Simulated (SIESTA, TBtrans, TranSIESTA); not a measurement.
**Transport through 1 layer of Pd in Ag(100), on the host's in-plane sites, first of a series**

Aim: the trend of the conductance over a series that starts from 1 layer of Pd in Ag(100), on the host's in-plane sites. The current runs along the third cell vector; the first and last atoms are layers of the leads.

Calculated with SIESTA 5.4.2, TranSIESTA 5.4.2 and TBtrans 5.4.2; PBE, numerical atomic orbitals (DZP), PseudoDojo norm-conserving files converted to PSML; Green functions with half-infinite leads, in the first sound run; inputs show where later runs differ.

Report form: the programs' logs are mostly left out.

In doubt: a PseudoDojo file used here is known to give poor structures and forces (steps 3, 4, 5, 6, 7, 8), which bears on pressures, cells, forces and phonons.

## (1) Starting point

The cell holds 14 atoms: 13 Ag and 1 Pd. Its edges and angles: a = 2.934 Å, b = 2.934 Å, c = 28.751 Å, α = 90.0°, β = 90.0°, γ = 90.0°. Regions: left electrode layer, 4 atoms (4 Ag); scattering region, 6 atoms (5 Ag and 1 Pd); right electrode layer, 4 atoms (4 Ag). The structure's axis is c.

As a file:

```cif
data_structure
_symmetry_space_group_name_H-M 'P 1'
_symmetry_Int_Tables_number 1
_cell_length_a 2.9345
_cell_length_b 2.9345
_cell_length_c 28.7507
_cell_angle_alpha 90.000
_cell_angle_beta 90.000
_cell_angle_gamma 90.000
_cell_volume 247.58
loop_
_atom_site_label
_atom_site_type_symbol
_atom_site_fract_x
_atom_site_fract_y
_atom_site_fract_z
_atom_site_occupancy
Ag1 Ag 0.00000 0.00000 0.03609 1
Ag2 Ag 0.50000 0.50000 0.10826 1
Ag3 Ag 0.00000 0.00000 0.18043 1
Ag4 Ag 0.50000 0.50000 0.25260 1
Ag5 Ag 0.00000 0.00000 0.32478 1
Ag6 Ag 0.50000 0.50000 0.39695 1
Pd7 Pd 0.00000 0.00000 0.46391 1
Ag8 Ag 0.50000 0.50000 0.53088 1
Ag9 Ag 0.00000 0.00000 0.60305 1
Ag10 Ag 0.50000 0.50000 0.67522 1
Ag11 Ag 0.00000 0.00000 0.74740 1
Ag12 Ag 0.50000 0.50000 0.81957 1
Ag13 Ag 0.00000 0.00000 0.89174 1
Ag14 Ag 0.50000 0.50000 0.96391 1
```

## (2) One principal layer of the lead

The half-infinite leads enter through self-energies, which come from the Hamiltonian of one bulk principal layer. This run also gives the lead's Fermi level, to which the junction is matched.

The input, ELEC.fdf:

```
SystemLabel ELEC
NumberOfAtoms 4
NumberOfSpecies 2
%block ChemicalSpeciesLabel
  1 47 Ag
  2 46 Pd
%endblock ChemicalSpeciesLabel
LatticeConstant 1.0 Ang
%block LatticeVectors
  2.934493 0.000000 0.000000
  0.000000 2.934493 0.000000
  0.000000 0.000000 8.300000
%endblock LatticeVectors
AtomicCoordinatesFormat Ang
%block AtomicCoordinatesAndAtomicSpecies
  0.000000 0.000000 1.037500 1
  1.467247 1.467247 3.112500 1
  0.000000 0.000000 5.187500 1
  1.467247 1.467247 7.262500 1
%endblock AtomicCoordinatesAndAtomicSpecies
XC.Functional GGA
XC.Authors PBE
PAO.BasisSize DZP
PAO.EnergyShift 0.01 Ry
PAO.SplitNorm 0.15
Mesh.Cutoff 300 Ry
ElectronicTemperature 300 K
Spin non-polarized
MaxSCFIterations 200
SCF.MustConverge true
SCF.DM.Tolerance 0.0001
SCF.H.Tolerance 0.001 eV
SCF.Mixer.Method Pulay
SCF.Mixer.Weight 0.05
SCF.Mixer.History 10
WriteMullikenPop 1
%block kgrid.MonkhorstPack
  10 0 0 0.0
  0 10 0 0.0
  0 0 12 0.0
%endblock kgrid.MonkhorstPack
Diag.ParallelOverK true
TS.HS.Save true
TS.DE.Save true
```

Launch:

```console
> OMP_NUM_THREADS=1 mpirun -n 4 siesta ELEC.fdf > s0.lead.out
```

Elapsed: 17 s, on 4 MPI ranks of Arm Neoverse V1, shared host; peak memory 0.69 GiB.

This step gave:

| Property | Result |
| --- | --- |
| free energy | -16868.5318 eV |
| Fermi energy | -2.115 eV |
| orbitals | 76 |
| largest coupling past the next principal layer | 0 eV |

SIESTA lists orbital radii in bohr. The longest on the lead's atoms, 6.90 bohr, is 3.65 Å, so two such orbitals overlap up to 7.30 Å; the nearest atoms of layers two apart are 10.58 Å apart. The projectors of the pseudopotentials let the Hamiltonian reach a little farther than the overlap.

A principal layer may touch only the next one. The stored Hamiltonian has no element past the next layer.

## (3) Self-consistent junction, 0 V, 14 atoms, case layers 1

This step: PBE, numerical atomic orbitals (DZP), PseudoDojo norm-conserving files converted to PSML; open system by non-equilibrium Green functions (TranSIESTA 5.4.2).

Now the junction itself. A periodic cycle gives a start, then the density is found from Green functions with open boundaries, summed on a complex contour that starts below the deepest valence shell.

The input, DEV.fdf:

```
SystemLabel DEV
NumberOfAtoms 14
NumberOfSpecies 2
%block ChemicalSpeciesLabel
  1 47 Ag
  2 46 Pd
%endblock ChemicalSpeciesLabel
LatticeConstant 1.0 Ang
%block LatticeVectors
  2.934493 0.000000 0.000000
  0.000000 2.934493 0.000000
  0.000000 0.000000 28.750671
%endblock LatticeVectors
AtomicCoordinatesFormat Ang
%block AtomicCoordinatesAndAtomicSpecies
  0.000000 0.000000 1.037500 1
  1.467247 1.467247 3.112500 1
  0.000000 0.000000 5.187500 1
  1.467247 1.467247 7.262500 1
  0.000000 0.000000 9.337500 1
  1.467247 1.467247 11.412500 1
  0.000000 0.000000 13.337835 2
  1.467247 1.467247 15.263171 1
  0.000000 0.000000 17.338171 1
  1.467247 1.467247 19.413171 1
  0.000000 0.000000 21.488171 1
  1.467247 1.467247 23.563171 1
  0.000000 0.000000 25.638171 1
  1.467247 1.467247 27.713171 1
%endblock AtomicCoordinatesAndAtomicSpecies
XC.Functional GGA
XC.Authors PBE
PAO.BasisSize DZP
PAO.EnergyShift 0.01 Ry
PAO.SplitNorm 0.15
Mesh.Cutoff 300 Ry
ElectronicTemperature 300 K
Spin non-polarized
MaxSCFIterations 200
SCF.MustConverge true
SCF.DM.Tolerance 0.002
SCF.H.Tolerance 0.03 eV
TS.SCF.DM.Tolerance 0.0001
TS.SCF.H.Tolerance 2.205e-04 Ry
SCF.Mixer.Method Pulay
SCF.Mixer.Weight 0.05
SCF.Mixer.History 10
WriteMullikenPop 1
%block kgrid.MonkhorstPack
  10 0 0 0.0
  0 10 0 0.0
  0 0 2 0.0
%endblock kgrid.MonkhorstPack
%block TS.Elecs
  Left
  Right
%endblock TS.Elecs
%block TS.Elec.Left
  HS ELEC.TSHS
  DM-init bulk
  chemical-potential Left
  semi-inf-direction -A3
  electrode-position 1
  bulk true
  Eta 0.0001 eV
  Out-of-core true
  tbt.Out-of-core false
%endblock TS.Elec.Left
%block TS.Elec.Right
  HS ELEC.TSHS
  DM-init bulk
  chemical-potential Right
  semi-inf-direction +A3
  electrode-position end -1
  bulk true
  Eta 0.0001 eV
  Out-of-core true
  tbt.Out-of-core false
%endblock TS.Elec.Right
%block TS.ChemPots
  Left
  Right
%endblock TS.ChemPots
%block TS.ChemPot.Left
  mu V/2
  contour.eq
    begin
      C-Left
      T-Left
    end
%endblock TS.ChemPot.Left
%block TS.Contour.C-Left
  part circle
  from -110.0 eV + V/2 to -10 kT + V/2
  points 40
  method g-legendre
%endblock TS.Contour.C-Left
%block TS.Contour.T-Left
  part tail
  from prev to inf
  points 10
  method g-fermi
%endblock TS.Contour.T-Left
%block TS.ChemPot.Right
  mu -V/2
  contour.eq
    begin
      C-Right
      T-Right
    end
%endblock TS.ChemPot.Right
%block TS.Contour.C-Right
  part circle
  from -110.0 eV - V/2 to -10 kT - V/2
  points 40
  method g-legendre
%endblock TS.Contour.C-Right
%block TS.Contour.T-Right
  part tail
  from prev to inf
  points 10
  method g-fermi
%endblock TS.Contour.T-Right
TS.Elecs.Neglect.Principal true
TS.Contours.Eq.Pole 2.5 eV
%block TS.Contours.nEq
  neq
%endblock TS.Contours.nEq
%block TS.Contour.nEq.neq
  part line
  from -|V|/2 - 5 kT to |V|/2 + 5 kT
  delta 0.02 eV
  method mid-rule
%endblock TS.Contour.nEq.neq
Diag.ParallelOverK true
SaveElectrostaticPotential true
DM.UseSaveDM true
SolutionMethod transiesta
TS.Voltage 0 eV
TS.SCF.dQ.Converge false
TS.Contours.nEq.Eta 0.005 eV
```

Launch:

```console
> OMP_NUM_THREADS=1 mpirun -n 4 siesta DEV.fdf > s0.scf0.out
```

It took 3.4 min on 4 MPI ranks; peak memory 0.89 GiB.

Numbers from this step:

```
orbitals                         : 266
excess charge of the open region : -7.59e-4 e
```

The open region is not held to a fixed charge; it ends 7.6e-4 electron under neutrality, which is small.

## (4) T(E) at 0 V, 14 atoms, case layers 1

This step: PBE, numerical atomic orbitals (DZP), PseudoDojo norm-conserving files converted to PSML; open system by non-equilibrium Green functions (TBtrans 5.4.2).

T(E) comes from the Green function of the saved Hamiltonian with both leads attached, energy by energy.

The input, TBT.fdf:

```
TS.Voltage 0 eV
%block TBT.k
  18 0 0 0.0
  0 18 0 0.0
  0 0 1 0.0
%endblock TBT.k
%block TBT.Contour.line
  from -1.02 eV to 1.02 eV
  delta 0.04 eV
  method mid-rule
%endblock TBT.Contour.line
TBT.T.Bulk true
TBT.DOS.Gf true
TBT.T.Eig 0
TBT.Elecs.Eta 0.0001 eV
%include DEV.fdf
```

Launch:

```console
> OMP_NUM_THREADS=1 mpirun -n 4 tbtrans TBT.fdf > s0.tbt0.out
```

The job ended after 1.8 min (4 MPI ranks; peak memory 0.18 GiB).

Numbers from this step:

* transmission at the Fermi level: 0.7357
* open channels of the lead: 0.9041
* conductance: 0.7352 G₀
* conductance per area: 6.62e14 S/m²
* thermopower: -2.909 μV/K

One spin. The transmission by energy, zero at the Fermi level:

energy (eV), transmission and a bar from the least value:
```
   -1.000      0.453 
   -0.920      0.468 #
   -0.800      0.503 ####
   -0.720      0.524 #####
   -0.600      0.570 #########
   -0.520      0.609 ############
   -0.440      0.644 ##############
   -0.320      0.677 #################
   -0.240      0.682 #################
   -0.160      0.693 ##################
   -0.040      0.723 ####################
    0.000      0.736 #####################
    0.040      0.747 ######################
    0.160      0.778 ########################
    0.240      0.795 ##########################
    0.320      0.811 ###########################
    0.440      0.831 ############################
    0.520      0.844 #############################
    0.600      0.854 ##############################
    0.720      0.853 ##############################
    0.800      0.833 ############################
    0.920      0.841 #############################
    1.000      0.845 #############################
```

At the mean Fermi level; k in fractions of b1, b2. Transmission by k, the first 40 of 164 rows:

```
      k1       k2    weight        t
 -0.4444        0  0.006173   0.8945
 -0.3889        0  0.006173    0.999
 -0.3333        0  0.006173   0.9996
 -0.2778        0  0.006173        1
 -0.2222        0  0.006173   0.9993
 -0.1667        0  0.006173   0.9975
 -0.1111        0  0.006173   0.9967
-0.05556        0  0.006173   0.9986
       0        0  0.003086   0.9997
     0.5        0  0.003086  1.70e-5
 -0.4444  0.05556  0.006173   0.4723
 -0.3889  0.05556  0.006173   0.9997
 -0.3333  0.05556  0.006173        1
 -0.2778  0.05556  0.006173        1
 -0.2222  0.05556  0.006173   0.9996
 -0.1667  0.05556  0.006173   0.9982
 -0.1111  0.05556  0.006173    0.997
-0.05556  0.05556  0.006173   0.9977
       0  0.05556  0.006173   0.9986
 0.05556  0.05556  0.006173   0.9977
  0.1111  0.05556  0.006173    0.997
  0.1667  0.05556  0.006173   0.9982
  0.2222  0.05556  0.006173   0.9996
  0.2778  0.05556  0.006173        1
  0.3333  0.05556  0.006173        1
  0.3889  0.05556  0.006173   0.9997
  0.4444  0.05556  0.006173   0.4723
     0.5  0.05556  0.006173  6.59e-9
 -0.4444   0.1111  0.006173  0.07301
 -0.3889   0.1111  0.006173   0.9958
 -0.3333   0.1111  0.006173   0.9997
 -0.2778   0.1111  0.006173   0.9999
 -0.2222   0.1111  0.006173   0.9999
 -0.1667   0.1111  0.006173   0.9995
 -0.1111   0.1111  0.006173   0.9983
-0.05556   0.1111  0.006173    0.997
       0   0.1111  0.006173   0.9967
 0.05556   0.1111  0.006173    0.997
  0.1111   0.1111  0.006173   0.9983
  0.1667   0.1111  0.006173   0.9995
```

Mulliken DOS an atom, one spin over height of the atomic layer and energy from the Fermi level.

Ten even steps from '_' (0.08 states/eV) to '@' (2.07 states/eV), each cell a mean:
```
____________
____________
____________
____________
____________
____________
____________
____________
____________
____________
____________
____________
____..______
____..______
____..______
____..______
____::______
____@@______
____==______
____**______
____@@______
____%%______
```
Columns: height of the atomic layer (Å) from 9.34 to 19.4; rows upwards: energy from the Fermi level (eV) from -1 to 1.

One spin. Table of open channels of the lead by energy, zero at the Fermi level:

```csv
energy (eV),open channels of the lead
-1.000,0.793
-0.920,0.793
-0.880,0.793
-0.800,0.793
-0.720,0.818
-0.640,0.818
-0.600,0.818
-0.520,0.867
-0.440,0.867
-0.360,0.892
-0.320,0.892
-0.240,0.904
-0.160,0.929
-0.120,0.929
-0.040,0.904
0.000,0.904
0.040,0.904
0.120,0.929
0.160,0.929
0.240,0.929
0.320,0.953
0.360,0.953
0.440,0.953
0.520,0.953
0.600,0.966
0.640,0.990
0.720,0.966
0.800,0.966
0.880,0.966
0.920,0.978
1.000,1.00
```

One spin; device region. The density of states, device by energy, zero at the Fermi level; read off at these points:

```csv
energy (eV),"density of states, device (states/eV)"
-1.000,2.23
-0.920,2.54
-0.880,2.78
-0.800,1.90
-0.720,1.58
-0.640,1.56
-0.600,3.87
-0.520,1.04
-0.440,0.990
-0.360,0.978
-0.320,0.976
-0.240,0.915
-0.160,0.928
-0.120,0.900
-0.040,0.813
0.000,0.805
0.040,0.774
0.120,0.760
0.160,0.749
0.240,0.725
0.320,0.716
0.360,0.703
0.440,0.689
0.520,0.687
0.600,0.726
0.640,0.812
0.720,0.791
0.800,0.639
0.880,0.654
0.920,0.661
1.000,0.689
```

The conductance is 0.735 G0. By hand: With G0 = 2e²/h = 77.48 µS, G = 0.735 × 77.48 µS = 57.0 µS, a resistance of 17.6 kΩ a cell. Mott's formula S = −(π²k²T/3e) d ln T/dE has the factor 7.33 µV/K × eV at 300 K; T(−0.05 eV) = 0.7199 and T(+0.05 eV) = 0.7501 give a slope of 0.411 per eV and S ≈ -3.01 µV/K, against -2.91 from the full integral. Per area that is a resistance of 0.00151 Ω µm², or 0.286 fΩ m² once the contact resistance of the lead's 0.9070 channels (thermal mean) is taken off.

## (5) Self-consistent junction, 0 V, 14 atoms, case layers 2

This step: PBE, numerical atomic orbitals (DZP), PseudoDojo norm-conserving files converted to PSML; open system by non-equilibrium Green functions (TranSIESTA 5.4.2).

System of this step: 2 layers of Pd in Ag(100), on the host's in-plane sites. The cell holds 14 atoms: 12 Ag and 2 Pd. Cell: a = 2.934 Å, b = 2.934 Å, c = 28.451 Å, α = 90.0°, β = 90.0°, γ = 90.0°. Regions: left electrode layer, 4 atoms (4 Ag); scattering region, 6 atoms (4 Ag and 2 Pd); right electrode layer, 4 atoms (4 Ag). The structure's axis is c.

Changed here: layers 2.

Edit DEV.fdf of step 3 so:

```diff
@@ -11,3 +11,3 @@
   0.000000 2.934493 0.000000
-  0.000000 0.000000 28.750671
+  0.000000 0.000000 28.451342
 %endblock LatticeVectors
@@ -22,9 +22,9 @@
   0.000000 0.000000 13.337835 2
-  1.467247 1.467247 15.263171 1
-  0.000000 0.000000 17.338171 1
-  1.467247 1.467247 19.413171 1
-  0.000000 0.000000 21.488171 1
-  1.467247 1.467247 23.563171 1
-  0.000000 0.000000 25.638171 1
-  1.467247 1.467247 27.713171 1
+  1.467247 1.467247 15.113506 2
+  0.000000 0.000000 17.038842 1
+  1.467247 1.467247 19.113842 1
+  0.000000 0.000000 21.188842 1
+  1.467247 1.467247 23.263842 1
+  0.000000 0.000000 25.338842 1
+  1.467247 1.467247 27.413842 1
 %endblock AtomicCoordinatesAndAtomicSpecies
```

Launch:

```console
> OMP_NUM_THREADS=1 mpirun -n 4 siesta DEV.fdf > s1.scf0.out
```

It took 3.1 min on 4 MPI ranks; peak memory 0.9 GiB.

The open region is not held to a fixed charge; it ends 4.2e-4 electron under neutrality, which is small.

## (6) Transmission at zero bias, 14 atoms, case layers 2

This step: PBE, numerical atomic orbitals (DZP), PseudoDojo norm-conserving files converted to PSML; open system by non-equilibrium Green functions (TBtrans 5.4.2).

TBT.fdf is that of step 4.

Launch:

```console
> OMP_NUM_THREADS=1 mpirun -n 4 tbtrans TBT.fdf > s1.tbt0.out
```

It took 1.8 min on 4 MPI ranks; peak memory 0.18 GiB.

One spin. Transmission against energy, zero at the Fermi level:

energy (eV), transmission and a bar from the least value:
```
   -1.000      0.360 
   -0.960      0.372 #
   -0.880      0.417 ####
   -0.840      0.451 ######
   -0.800      0.481 ########
   -0.720      0.530 ############
   -0.680      0.537 ############
   -0.640      0.528 ###########
   -0.560      0.496 #########
   -0.520      0.490 #########
   -0.440      0.468 #######
   -0.400      0.474 ########
   -0.360      0.477 ########
   -0.280      0.418 ####
   -0.240      0.439 #####
   -0.200      0.489 #########
   -0.120      0.577 ###############
   -0.080      0.600 ################
   -0.040      0.612 #################
    0.000      0.613 #################
    0.040      0.630 ##################
    0.080      0.656 ####################
    0.120      0.674 #####################
    0.200      0.702 #######################
    0.240      0.711 ########################
    0.280      0.719 ########################
    0.360      0.729 #########################
    0.400      0.733 #########################
    0.440      0.736 ##########################
    0.520      0.731 #########################
    0.560      0.740 ##########################
    0.640      0.747 ##########################
    0.680      0.752 ###########################
    0.720      0.762 ###########################
    0.800      0.765 ############################
    0.840      0.772 ############################
    0.880      0.779 #############################
    0.960      0.793 ##############################
    1.000      0.799 ##############################
```

The conductance is 0.619 G0, 16 % under that of the case layers 1. Per area that is a resistance of 0.00179 Ω µm², or 0.570 fΩ m² once the contact resistance of the lead's 0.9070 channels (thermal mean) is taken off.

## (7) The junction at zero bias, 16 atoms, case layers 3

This step: PBE, numerical atomic orbitals (DZP), PseudoDojo norm-conserving files converted to PSML; open system by non-equilibrium Green functions (TranSIESTA 5.4.2).

System of this step: 3 layers of Pd in Ag(100), on the host's in-plane sites. The cell holds 16 atoms: 13 Ag and 3 Pd. Its edges and angles: a = 2.934 Å, b = 2.934 Å, c = 32.302 Å, α = 90.0°, β = 90.0°, γ = 90.0°. Regions: left electrode layer, 4 atoms (4 Ag); scattering region, 8 atoms (5 Ag and 3 Pd); right electrode layer, 4 atoms (4 Ag). The structure's axis is c.

Changed here: layers 3.

Edit DEV.fdf of step 5 so:

```diff
@@ -1,3 +1,3 @@
 SystemLabel DEV
-NumberOfAtoms 14
+NumberOfAtoms 16
 NumberOfSpecies 2
@@ -11,3 +11,3 @@
   0.000000 2.934493 0.000000
-  0.000000 0.000000 28.451342
+  0.000000 0.000000 32.302013
 %endblock LatticeVectors
@@ -23,8 +23,10 @@
   1.467247 1.467247 15.113506 2
-  0.000000 0.000000 17.038842 1
-  1.467247 1.467247 19.113842 1
-  0.000000 0.000000 21.188842 1
-  1.467247 1.467247 23.263842 1
-  0.000000 0.000000 25.338842 1
-  1.467247 1.467247 27.413842 1
+  0.000000 0.000000 16.889177 2
+  1.467247 1.467247 18.814513 1
+  0.000000 0.000000 20.889513 1
+  1.467247 1.467247 22.964513 1
+  0.000000 0.000000 25.039513 1
+  1.467247 1.467247 27.114513 1
+  0.000000 0.000000 29.189513 1
+  1.467247 1.467247 31.264513 1
 %endblock AtomicCoordinatesAndAtomicSpecies
```

Launch:

```console
> OMP_NUM_THREADS=1 mpirun -n 4 siesta DEV.fdf > s2.scf0.out
```

Elapsed: 5.2 min, on 4 MPI ranks; peak memory 0.96 GiB.

The open region is not held to a fixed charge; it ends 5.5e-4 electron over neutrality, which is small.

## (8) Transmission at zero bias, 16 atoms, case layers 3

This step: PBE, numerical atomic orbitals (DZP), PseudoDojo norm-conserving files converted to PSML; open system by non-equilibrium Green functions (TBtrans 5.4.2).

TBT.fdf is that of step 6.

Launch:

```console
> OMP_NUM_THREADS=1 mpirun -n 4 tbtrans TBT.fdf > s2.tbt0.out
```

The job ended after 1.8 min (4 MPI ranks; peak memory 0.19 GiB).

One spin. Table of transmission by energy, zero at the Fermi level:

energy (eV), transmission and a bar from the least value:
```
   -1.000      0.438 ##
   -0.960      0.441 ###
   -0.880      0.443 ###
   -0.840      0.433 ##
   -0.800      0.457 ####
   -0.720      0.511 ########
   -0.680      0.582 ##############
   -0.640      0.607 ################
   -0.560      0.607 ################
   -0.520      0.625 #################
   -0.480      0.639 ##################
   -0.440      0.570 #############
   -0.400      0.573 #############
   -0.360      0.589 ##############
   -0.280      0.491 #######
   -0.240      0.433 ##
   -0.200      0.423 #
   -0.120      0.426 #
   -0.080      0.407 
   -0.040      0.475 #####
    0.000      0.517 #########
    0.040      0.587 ##############
    0.080      0.612 ################
    0.120      0.650 ###################
    0.200      0.690 ######################
    0.240      0.698 #######################
    0.280      0.704 #######################
    0.360      0.714 ########################
    0.400      0.718 ########################
    0.440      0.723 #########################
    0.520      0.730 #########################
    0.560      0.733 #########################
    0.640      0.734 ##########################
    0.680      0.729 #########################
    0.720      0.732 #########################
    0.800      0.744 ##########################
    0.840      0.751 ###########################
    0.880      0.760 ############################
    0.960      0.779 #############################
    1.000      0.791 ##############################
```

The conductance is 0.523 G0, 29 % under that of the case layers 1. Per area that is a resistance of 0.00213 Ω µm², or 0.900 fΩ m² once the contact resistance of the lead's 0.9070 channels (thermal mean) is taken off.

[end of part 1 of 2]

[Logs are printed without paths, hosts, clocks, repeated set-up lines and the standing remarks that a program may print on its own settings, such as how far it seeks lower states.]

[Hosts, paths, dates, database ids (printed as entryN), source tags and the programs' standing remarks are cut or masked in the printed files.]
